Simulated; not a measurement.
```
! title: FeRu3C: relaxing a made-up structure
! method: DFT, PBEsol, plane-wave PAW, files of the set soft_1, scalar-relativistic, ferromagnetic start, cell and ions relaxed at zero pressure; PAW set soft_1
! program: unnamed code
! settings: cutoff 420 eV, 7×7×7 k-mesh, Fermi-Dirac occupations, smearing width 0.05 eV, collinear spin, PAW set soft 1, starting moments 1 1 1 3 0 μB
! cost: 1 run, 19 s in all on 4 threads of Arm Neoverse V1, shared host (the runs of this entry)
! notes: The run is spin-polarised, with a total moment of 4.18 μB a cell (absolute 4.27).
! space group, relaxed: Pm-3m
! conventional cell: a = 3.957, b = 3.957, c = 3.957 Å; α = 90.0°, β = 90.0°, γ = 90.0°
! volume per atom: 12.39 Å³ (guess 11.45)
! total moment: 4.18 μB in the cell of 5 atoms
CELL_PARAMETERS angstrom
3.95677 0.00000 0.00000
0.00000 3.95677 0.00000
0.00000 0.00000 3.95677
ATOMIC_POSITIONS crystal
Ru 0.50000 0.50000 0.00000
Ru 0.50000 0.00000 0.50000
Ru 0.00000 0.50000 0.50000
Fe 0.00000 0.00000 0.00000
C 0.50000 0.50000 0.50000
```

[Logs are printed without paths, hosts, clocks, repeated set-up lines and the standing remarks that a program may print on its own settings, such as how far it seeks lower states.]

[Hosts, paths, dates, database ids (printed as entryN), source tags and the programs' standing remarks are cut or masked in the printed files.]
